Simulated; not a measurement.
# Thickness series of a Ag/LiH/VN junction, part 6 of 6

Aim: the conductance of Ag/LiH/VN junctions as the barrier thickens. The lower electrode is Ag fcc(111), the upper one VN rock salt(111); the barrier is LiH rock salt(111) (Li and H faces). In the first transport cell, after relaxation, the nearest pair of electrode and barrier is Ag–Li at 2.56 Å, along the normal, at the lower face and V–H at 2.00 Å, at a slant, at the upper one. All share a net of side 2.835 Å, which strains the lower electrode by -3.4 %, the upper one by -2.7 % and the barrier by +0.0 %, against typed lattice constants near PBE's. The first steps treat the bulk electrodes alone.

PBE DFT, plane waves, PAW files (the session's first sound run).

So far. Step 10 (Conductance on a fine mesh, atomic planes in the …): G = 2.5e12 S/m² (1/G = 0.395 Ω µm²), 0.46 times the step before of this kind. The largest error estimate is 20 %, from the leads' potential steps. In the worse lead the potential repeats within 11 meV, which the program lets pass, though it still puts 20 % of error on the junction's conductance through them. Step 12 (Fit against thickness): From the end points alone, β = ln(8.5e+13 / 2.53e+12) / 9.33 Å = 3.51 / 9.33 Å = 0.38 Å⁻¹.

### 13. The same cell, other settings, 31 atoms

This step: PBE DFT, plane waves, PAW files; ballistic transmission by layer matching between semi-infinite leads; changed: hamiltonian.hubbard = {"sites": [{"species": "Ag", "l": "d", "u_eff": 8.0}], "double_counting": "amf"}.

System of this step: Ag/LiH/VN. The cell holds 31 atoms: 8 Ag, 4 Li, 4 H, 8 V and 7 N. Its edges and angles: a = 2.835 Å, b = 2.835 Å, c = 60.164 Å, α = 90.0°, β = 90.0°, γ = 120.0°. Regions: left electrode, 8 atoms (8 Ag); barrier, 8 atoms (4 Li and 4 H); right electrode, 15 atoms (8 V and 7 N). Vacuum lies along c.

This run repeats an earlier one, its twin (the spectrum run, 8 atomic planes between the electrodes), with two settings changed (hamiltonian.hubbard.sites, hamiltonian.hubbard.double_counting; files written aside). It is meant to test what a Hubbard term shifts. Where the input is shown as a difference, that is against the step before, not the twin.

input.yaml reads:

```yaml
crystal:
  lattice:
    - [2.835, 0.0, 0.0]
    - [-1.4175, 2.4551820197, 0.0]
    - [0.0, 0.0, 60.1635632716]
  atoms:
    - { symbol: Ag, position: [0.66666667, 0.33333333, 0.1163494916] }
    - { symbol: Ag, position: [0.0, 0.0, 0.1572422564] }
    - { symbol: Ag, position: [0.33333333, 0.66666667, 0.1981350212] }
    - { symbol: Ag, position: [0.66666667, 0.33333333, 0.239027786] }
    - { symbol: Ag, position: [0.0, 0.0, 0.2799205508] }
    - { symbol: Ag, position: [0.33333333, 0.66666667, 0.3208133156] }
    - { symbol: Ag, position: [0.66666667, 0.33333333, 0.3617060804] }
    - { symbol: Ag, position: [0.0, 0.0, 0.4031807065] }
    - { symbol: Li, position: [0.0, 0.0, 0.4457677003] }
    - { symbol: H, position: [0.33333333, 0.66666667, 0.4634913774] }
    - { symbol: Li, position: [0.66666667, 0.33333333, 0.4842605232] }
    - { symbol: H, position: [0.0, 0.0, 0.502254098] }
    - { symbol: Li, position: [0.33333333, 0.66666667, 0.5224694507] }
    - { symbol: H, position: [0.66666667, 0.33333333, 0.5410278226] }
    - { symbol: Li, position: [0.0, 0.0, 0.5609853301] }
    - { symbol: H, position: [0.33333333, 0.66666667, 0.5828015653] }
    - { symbol: V, position: [0.66666667, 0.33333333, 0.6017848045] }
    - { symbol: "N", position: [0.0, 0.0, 0.619770056] }
    - { symbol: V, position: [0.33333333, 0.66666667, 0.6400685523] }
    - { symbol: "N", position: [0.66666667, 0.33333333, 0.6603670487] }
    - { symbol: V, position: [0.0, 0.0, 0.680665545] }
    - { symbol: "N", position: [0.33333333, 0.66666667, 0.7009640413] }
    - { symbol: V, position: [0.66666667, 0.33333333, 0.7212625377] }
    - { symbol: "N", position: [0.0, 0.0, 0.741561034] }
    - { symbol: V, position: [0.33333333, 0.66666667, 0.7618595304] }
    - { symbol: "N", position: [0.66666667, 0.33333333, 0.7821580267] }
    - { symbol: V, position: [0.0, 0.0, 0.802456523] }
    - { symbol: "N", position: [0.33333333, 0.66666667, 0.8227550194] }
    - { symbol: V, position: [0.66666667, 0.33333333, 0.8430535157] }
    - { symbol: "N", position: [0.0, 0.0, 0.8633520121] }
    - { symbol: V, position: [0.33333333, 0.66666667, 0.8836505084] }
kpoints:
  mp_grid: { grid: [12, 12, 1] }
scf:
  occupations: { method: fermi_dirac, width: 0.1 }
  max_iter: 150
hamiltonian:
  xc: pbe
  hubbard: { sites: [{ species: Ag, l: d, u_eff: 8.0 }], double_counting: amf }
output:
  transmission:
    kmesh: [18, 18]
    e_range: [-2.5, 2.5]
    de: 0.1
    leads: [[3, 4], [23, 25]]
  dos: { projected: true, e_range: [-6, 5], de: 0.05 }
  write_potential: true
  write_density: true
  volumetric_format: npy
```

Run with:

```sh
> dft run input.yaml --threads 4 --pin off --max-ram 10240MiB --backend cpu --events-out ev --progress --plain --runs-dir out
```

Numbers of over 12 decimals in the logs are rounded to 6 here.

Output:

```text
Ag: projections on atomic orbitals take those of the free atom [Ar 3d10] 4s2 4p6 4d10 5s1, of charge +0.00 (hamiltonian.pseudopotentials.projection_atoms); the dataset's partial waves leave at most 1.2e-5 of an orbital's norm unspanned inside its sphere
Li: projections on atomic orbitals take those of the free atom 1s2 2s1, of charge +0.00 (hamiltonian.pseudopotentials.projection_atoms); the dataset's partial waves leave at most 8.9e-11 of an orbital's norm unspanned inside its sphere
H: projections on atomic orbitals take those of the free atom 1s1, of charge +0.00 (hamiltonian.pseudopotentials.projection_atoms); the dataset's partial waves leave at most 1.2e-11 of an orbital's norm unspanned inside its sphere
V: projections on atomic orbitals take those of the free atom [Ne] 3s2 3p6 3d3 4s2, of charge +0.00 (hamiltonian.pseudopotentials.projection_atoms); the dataset's partial waves leave at most 5.8e-7 of an orbital's norm unspanned inside its sphere
N: projections on atomic orbitals take those of the free atom [He] 2s2 2p3, of charge +0.00 (hamiltonian.pseudopotentials.projection_atoms); the dataset's partial waves leave at most 9.3e-9 of an orbital's norm unspanned inside its sphere
Engine: dft, aarch64-unknown-linux-gnu
Pseudopotentials: kind: paw
Pseudopotential: Ag, paw, valence charge 19, recommended cutoff 420 eV (normal), Ag.paw
Pseudopotential: Li, paw, valence charge 3, recommended cutoff 420 eV (normal), Li.paw
Pseudopotential: H, paw, valence charge 1, recommended cutoff 420 eV (normal), H.paw
Pseudopotential: V, paw, valence charge 13, recommended cutoff 420 eV (normal), V.paw
Pseudopotential: N, paw, valence charge 5, recommended cutoff 420 eV (normal), N.paw
Functional definition: PBE
  parameter kappa = 0.804
  parameter beta = 0.066725
  exchange = pbe_x(kappa = kappa, mu = beta*pi^2/3)
  correlation = pbe_c(beta = beta)
Crystal: 31 atoms, lattice volume = 418.765 Å³
Basis set: ecut = 420 eV, 8229 PW (Γ)
Bands: 185, of which v1, the nominal top of the filled ones, is band 154 counted from 1 (153 counted from 0)
Symmetry: 6 space group operations
Space group: P3m1 (ITA 156), of the structure as read, at distance tolerance 7.5e-5 Å
k-points: 19 of 144 (time reversal used)
Non-local potential: Ag, projectors of the file, l = 0: 3, l = 1: 2, l = 2: 2, l = 3: 1
Non-local potential: Li, projectors of the file, l = 0: 3, l = 1: 2, l = 2: 1
Non-local potential: H, projectors of the file, l = 0: 2, l = 1: 1
Non-local potential: V, projectors of the file, l = 0: 3, l = 1: 2, l = 2: 3, l = 3: 1
Non-local potential: N, projectors of the file, l = 0: 2, l = 1: 2, l = 2: 1
PAW form: soft (Blöchl's): semilocal exchange-correlation on the pseudo side does not see the compensation charge
[...]
SCF iter  20: F=—  HF=-87609.097099 eV  |F-HF|=—  |Δ(HF+E_count)|=   7.63e-9  Δρ=8.99e-6  dr2=2.78e-6  ethr=7.54e-10  ⟨swp⟩=1.6  Hψ=3882  notcnv=0  defer=19
SCF iter  21: F=—  HF=-87609.097099 eV  |F-HF|=—  |Δ(HF+E_count)|=   1.44e-8  Δρ=6.01e-6  dr2=8.36e-7  ethr=7.54e-10  ⟨swp⟩=1.4  Hψ=3504  notcnv=0  defer=19
SCF iter  22: F=—  HF=-87609.097099 eV  |F-HF|=—  |Δ(HF+E_count)|=   5.27e-9  Δρ=4.73e-6  dr2=4.13e-7  ethr=2.72e-10  ⟨swp⟩=1.9  Hψ=4118  notcnv=0  defer=19
SCF iter  23: F=—  HF=-87609.097099 eV  |F-HF|=—  |Δ(HF+E_count)|=   7.10e-9  Δρ=2.43e-6  dr2=2.54e-7  ethr=1.35e-10  ⟨swp⟩=1.6  Hψ=4193  notcnv=0  defer=19
SCF iter  24: F=-87609.097099 eV  HF=-87609.097099 eV  |F-HF|=8.01e-8  |Δ(HF+E_count)|=   1.73e-9  Δρ=1.69e-6  dr2=8.32e-8  ethr=3.26e-11  ⟨swp⟩=7.5  Hψ=10745  notcnv=0
SCF 1 converged in 24 iterations: F = -87609.097099 eV  dr2 = 8.32e-8
[...]
WARN: The output density's exchange-correlation potential varies sharply where the density is thin. Do not read a vacuum level from v_tot or v_xc, or from such a field of the output density. On a cell that repeats whose density bears no net charge and no dipole along the vacuum's axis use v_es (v_loc + v_h of the components); under efield.dipole_correction with no amplitude use v_es + v_field, which holds any externa [...]
SCF converged after 24 iterations
Free energy (F): -87609.097099 eV
Harris-Foulkes:  -87609.097099 eV  (|F-HF|=8.01e-8)
Internal energy: -87608.551315 eV  (E = F + TS)
E sigma→0 (E₀):  -87608.824207 eV
Entropy (-TS):   -0.545784 eV (-17.606 meV/atom)
Fermi energy:    11.214241 eV
--- Per-component energies (eV) ---
  E_band       = -4899.380592
  E_kinetic    = 7997.275242
  E_local      = -384659.856447  (includes V_loc(G=0)·N_el)
  E_nonlocal   = 458.500660
  E_hartree    = 190109.053140
  E_xc         = -3034.205283
  E_vxc        = -3855.912326  (∫ρ·V_xc dr)
  E_hubbard    = -0.006271  (on-site DFT+U / exact-exchange correction)
  E_vhub       = -0.012541  (the Hubbard potential's part of the band-sum identity)
  E_paw        = -41093.011146  (= ΣΔE_a)
  E_vpaw       = -5057.414832  (= ΣTr[D̂ρ^β])
  E_aug_tail   = 0.000783  (compensation charges beyond the density's cutoff)
  E_ewald      = 142613.698006
  E_smearing   = -0.545784  (= −TS)
  E_closure    = -0.000000  (closes the sum)
  Σ components = -87609.097099   (vs F -87609.097099, Δ=0.00e0)
DFT+U double counting: amf (around mean field; hamiltonian.hubbard.double_counting)
--- Band table (eV; the first three rows and the last of 19) ---
  k-point 0: bands = [... 150 lower, 9.8647, 9.8717, 10.1095, 10.1095, 10.4076, 10.4076, 10.4891, 10.6550, ... 27 higher]
  k-point 1: bands = [... 150 lower, 9.9919, 10.0766, 10.2115, 10.3419, 10.3505, 10.5513, 10.5776, 10.7106, ... 27 higher]
  k-point 2: bands = [... 150 lower, 10.1322, 10.2024, 10.3447, 10.4706, 10.5072, 10.7820, 10.8286, 11.0032, ... 27 higher]
  k-point 18: bands = [... 150 lower, 11.6974, 11.7455, 11.8007, 11.8103, 11.8548, 11.9566, 11.9718, 12.0306, ... 27 higher]
Occupation matrices written to <dir>
Error: transmission: the Hubbard projectors reach 11.7 Å along the current, further than the layers of crystal 0 that repeat its middle period. If it is a lead, lay that much of it and a period more on either side. If it is a film or a barrier, name the leads in `output.transmission.leads`
```

It took 5.4 min on 4 threads of Arm Neoverse N1, shared host; peak memory 3.4 GiB.

The run ended with an error after its SCF cycle had converged; no result of it is taken.

The program's message: “Error: transmission: the Hubbard projectors reach 11.7 Å along the current, further than the layers of crystal 0 that repeat its middle period. If it is a lead, lay that much of it and a period more o …”

### 14. A check of the settings, 27 atoms

This step: PBE DFT, plane waves, PAW files; ballistic transmission by layer matching between semi-infinite leads; changed: output.transmission.e_range = [-3, 3], output.transmission.de = 0.05, output.transmission.temperature = 77.0.

System of this step: Ag/LiH/VN. The cell holds 27 atoms: 8 Ag, 2 Li, 2 H, 8 V and 7 N. Its edges and angles: a = 2.835 Å, b = 2.835 Å, c = 55.498 Å, α = 90.0°, β = 90.0°, γ = 120.0°. Regions: left electrode, 8 atoms (8 Ag); barrier, 4 atoms (2 Li and 2 H); right electrode, 15 atoms (8 V and 7 N). Vacuum lies along c.

This run repeats an earlier one, its twin (the conductance run, 4 atomic planes between the electrodes), with three settings changed (output.transmission.e_range, output.transmission.de, output.transmission.temperature; files written aside). It is meant to test what the energy window and step decide and how the leads' temperature enters. Where the input is shown as a difference, that is against the step before, not the twin.

input.yaml reads:

```yaml
crystal:
  lattice:
    - [2.835, 0.0, 0.0]
    - [-1.4175, 2.4551820197, 0.0]
    - [0.0, 0.0, 55.4980324028]
  atoms:
    - { symbol: Ag, position: [0.66666667, 0.33333333, 0.1261305977] }
    - { symbol: Ag, position: [0.0, 0.0, 0.1704610782] }
    - { symbol: Ag, position: [0.33333333, 0.66666667, 0.2147915587] }
    - { symbol: Ag, position: [0.66666667, 0.33333333, 0.2591220392] }
    - { symbol: Ag, position: [0.0, 0.0, 0.3034525197] }
    - { symbol: Ag, position: [0.33333333, 0.66666667, 0.3477830002] }
    - { symbol: Ag, position: [0.66666667, 0.33333333, 0.3921134807] }
    - { symbol: Ag, position: [0.0, 0.0, 0.4370747375] }
    - { symbol: Li, position: [0.0, 0.0, 0.4832418751] }
    - { symbol: H, position: [0.33333333, 0.66666667, 0.5024555214] }
    - { symbol: Li, position: [0.66666667, 0.33333333, 0.5249706587] }
    - { symbol: H, position: [0.0, 0.0, 0.5477291115] }
    - { symbol: V, position: [0.33333333, 0.66666667, 0.5683082071] }
    - { symbol: "N", position: [0.66666667, 0.33333333, 0.5878054175] }
    - { symbol: V, position: [0.0, 0.0, 0.6098103394] }
    - { symbol: "N", position: [0.33333333, 0.66666667, 0.6318152613] }
    - { symbol: V, position: [0.66666667, 0.33333333, 0.6538201832] }
    - { symbol: "N", position: [0.0, 0.0, 0.6758251051] }
    - { symbol: V, position: [0.33333333, 0.66666667, 0.697830027] }
    - { symbol: "N", position: [0.66666667, 0.33333333, 0.7198349489] }
    - { symbol: V, position: [0.0, 0.0, 0.7418398708] }
    - { symbol: "N", position: [0.33333333, 0.66666667, 0.7638447928] }
    - { symbol: V, position: [0.66666667, 0.33333333, 0.7858497147] }
    - { symbol: "N", position: [0.0, 0.0, 0.8078546366] }
    - { symbol: V, position: [0.33333333, 0.66666667, 0.8298595585] }
    - { symbol: "N", position: [0.66666667, 0.33333333, 0.8518644804] }
    - { symbol: V, position: [0.0, 0.0, 0.8738694023] }
kpoints:
  mp_grid: { grid: [12, 12, 1] }
scf:
  occupations: { method: fermi_dirac, width: 0.1 }
  max_iter: 150
hamiltonian:
  xc: pbe
output:
  transmission:
    kmesh: [36, 36]
    e_range: [-3, 3]
    de: 0.05
    leads: [[3, 4], [19, 21]]
    temperature: 77.0
```

Output:

```text
[...]
Crystal: 27 atoms, lattice volume = 386.291 Å³
Basis set: ecut = 420 eV, 7601 PW (Γ)
Bands: 180, of which v1, the nominal top of the filled ones, is band 150 counted from 1 (149 counted from 0)
Symmetry: 6 space group operations
[...]
k-points: 19 of 144 (time reversal used)
[...]
SCF iter   1: F=—  HF=-87166.501417 eV  |F-HF|=—  |Δ(HF+E_count)|=         —  Δρ=1.77e-2  dr2=3.09e1  ethr=1.77e-3  ⟨swp⟩=7.0  Hψ=12672  notcnv=0
[...]
SCF iter   9: F=-87166.337571 eV  HF=-87166.337571 eV  |F-HF|=1.39e-8  |Δ(HF+E_count)|=   2.86e-8  Δρ=1.52e-6  dr2=2.72e-8  ethr=3.34e-11  ⟨swp⟩=7.9  Hψ=9028  notcnv=0
SCF 1 converged in 9 iterations: F = -87166.337571 eV  dr2 = 2.72e-8
[...]
transmission: 548 of 5461 steps passed
transmission: 1095 of 5461 steps passed
[...]
transmission: 5461 of 5461 steps passed
SCF converged after 9 iterations
Free energy (F): -87166.337571 eV
[...]
Internal energy: -87165.797089 eV  (E = F + TS)
E sigma→0 (E₀):  -87166.067330 eV
Entropy (-TS):   -0.540481 eV (-20.018 meV/atom)
Fermi energy:    11.867998 eV
[...]
--- Band table (eV; the first three rows and the last of 19) ---
  k-point 0: bands = [... 146 lower, 10.5178, 10.5376, 10.7624, 10.7624, 11.0609, 11.0609, 11.1431, 11.3088, ... 26 higher]
  k-point 1: bands = [... 146 lower, 10.6450, 10.7291, 10.8644, 10.9993, 11.0166, 11.2045, 11.2325, 11.3646, ... 26 higher]
  k-point 2: bands = [... 146 lower, 10.7732, 10.8843, 10.9978, 11.1248, 11.1600, 11.4351, 11.4817, 11.6566, ... 26 higher]
  k-point 18: bands = [... 146 lower, 12.3451, 12.3983, 12.4531, 12.4641, 12.5085, 12.6083, 12.6253, 12.6785, ... 26 higher]
--- Transmission ---
  basis      : 61 plane waves across, 43 finite elements along
  points     : 127, standing for a mesh of 36 x 36
[...]
channels       : 7.615741e-1 a spin
[...]
slowest decay  : 0.0166 /Å at (0.0556, 0.0556)
[...]
channels       : 1.737654e0 a spin
[...]
junction   : crystal 0 to crystal 1, 14.91 to 38.63 Å
    transmission   : 7.527923e-2 a spin
[...]
```

Run time: 10 min. Hardware: 4 threads; peak memory 2.1 GiB.

Numbers from this step:

```
free energy                                         : -87166.3376 eV
Fermi energy                                        : 11.87 eV
transmission at the Fermi level (a spin, zone mean) : 0.07528
channels of the upper lead                          : 1.738
potential step in the lower lead                    : 10.8 meV
potential step in the upper lead                    : 10.7 meV
```

One spin. Transmission, zone mean against energy, zero at the Fermi level:

```csv
energy (eV),"transmission, zone mean"
-3.00,5.8e-4
-2.85,5.3e-4
-2.70,6.5e-4
-2.50,8.7e-4
-2.35,0.00113
-2.20,0.00192
-2.05,0.00242
-1.85,0.00468
-1.70,0.0102
-1.55,0.0173
-1.40,0.0229
-1.20,0.0429
-1.05,0.0545
-0.90,0.0652
-0.75,0.0826
-0.55,0.108
-0.40,0.137
-0.35,0.146
-0.25,0.141
-0.10,0.0972
0.00,0.0753
0.10,0.0677
0.25,0.0789
0.40,0.113
0.55,0.135
0.60,0.137
0.75,0.100
0.90,0.0534
1.05,0.0760
1.20,0.0608
1.35,0.116
1.40,0.109
1.55,0.0719
1.65,0.116
1.70,0.110
1.85,0.0951
2.05,0.120
2.20,0.139
2.35,0.182
2.50,0.224
2.70,0.250
2.85,0.226
3.00,0.277
```

One spin. Open channels, zone mean against energy, zero at the Fermi level:

```
energy (eV)  lower lead  upper lead
     -3.000        1.24       0.255
     -2.800       0.721       0.278
     -2.600       0.404       0.319
     -2.400       0.422       0.393
     -2.200       0.468       0.490
     -2.000       0.487       0.553
     -1.800       0.524       0.693
     -1.600       0.552       0.846
     -1.400       0.556       0.903
     -1.200       0.617        1.02
     -1.000       0.626        1.13
     -0.800       0.676        1.19
     -0.600       0.699        1.34
     -0.400       0.694        1.43
     -0.200       0.766        1.57
      0.000       0.762        1.74
      0.200       0.762        1.56
      0.400       0.803        1.73
      0.600       0.799        1.73
      0.800       0.780        1.43
      1.000       0.822        1.21
      1.200       0.808        1.17
      1.400       0.794        1.36
      1.600       0.812       0.793
      1.800       0.801       0.860
      2.000       0.769       0.985
      2.200       0.755        1.15
      2.400       0.736        1.30
      2.600       0.708        1.43
      2.800       0.677        1.29
      3.000       0.755        1.57
```

Transmission over k1 and k2. At 0.0000 eV from the Fermi level.

Values, 12 rows by 16 columns, each cell a mean:
```
0.134 0.222 0.208 0.031 0.008 0.030 0.150 0.205 0.152 0.064 0.000 0.000 0.000 0.000 0.000 0.002
0.259 0.178 0.116 0.044 0.045 0.018 0.050 0.077 0.147 0.190 0.163 0.012 0.000 0.000 0.000 0.000
0.048 0.017 0.048 0.069 0.083 0.204 0.197 0.095 0.048 0.058 0.019 0.048 0.000 0.000 0.000 0.000
0.097 0.011 0.023 0.170 0.082 0.051 0.055 0.050 0.054 0.145 0.087 0.009 0.019 0.083 0.000 0.000
0.226 0.071 0.049 0.209 0.090 0.041 0.019 0.011 0.023 0.055 0.178 0.108 0.043 0.140 0.143 0.007
0.117 0.204 0.089 0.065 0.069 0.039 0.011 0.000 0.000 0.012 0.041 0.071 0.064 0.081 0.211 0.111
0.067 0.175 0.166 0.055 0.089 0.086 0.038 0.008 0.000 0.001 0.027 0.056 0.100 0.080 0.109 0.212
0.121 0.017 0.176 0.043 0.038 0.161 0.173 0.049 0.027 0.026 0.034 0.058 0.266 0.072 0.022 0.107
0.046 0.000 0.000 0.046 0.006 0.014 0.087 0.089 0.053 0.086 0.079 0.072 0.089 0.082 0.016 0.006
0.095 0.000 0.000 0.000 0.012 0.109 0.076 0.068 0.055 0.138 0.201 0.112 0.076 0.056 0.050 0.077
0.097 0.000 0.000 0.000 0.000 0.018 0.158 0.210 0.164 0.067 0.021 0.011 0.031 0.084 0.191 0.231
0.041 0.055 0.091 0.058 0.013 0.101 0.073 0.074 0.129 0.205 0.166 0.061 0.017 0.202 0.230 0.127
```
Columns: k1 (b1) from -0.5 to 0.472; rows upwards: k2 (b2) from -0.5 to 0.472.

The transmission at the Fermi level, both spins, is 0.151 against 0.150 in the twin: no change within 1 %, at 2.6 times the CPU time.

### 15. Results

| Property | Result |
| --- | --- |
| 1/G at 7.28 Å gap | 0.0118 Ω um² |
| 1/G at 16.6 Å gap | 0.395 Ω um² |
| decay constant β | 0.38 Å⁻¹ |

In words: A fit of ln G against d gives β = 0.38 Å⁻¹, and step by step the slopes are 0.42, 0.40, 0.35 and 0.33 Å⁻¹. They differ by more than a fifth, so the fit is an average; how much of this is a real bend and how much error of the runs wasn't traced. At the Fermi level the layers of the barrier in the wide-window run (8 planes) hold from 0.0046 to 0.095 states an eV and atom. The program's largest error estimate on these conductances is 20 %, from the leads' potential steps. No spin-orbit coupling, phonons, disorder or image charges enter; the interfaces are ordered, one cell wide and lattice-matched by strain. Semilocal gaps are too small, which can bring a band edge of the barrier nearer to the Fermi level than it is.

[Logs are printed without paths, hosts, clocks, repeated set-up lines and the standing remarks that a program may print on its own settings, such as how far it seeks lower states.]

[Hosts, paths, dates, database ids (printed as entryN), source tags and the programs' standing remarks are cut or masked in the printed files.]
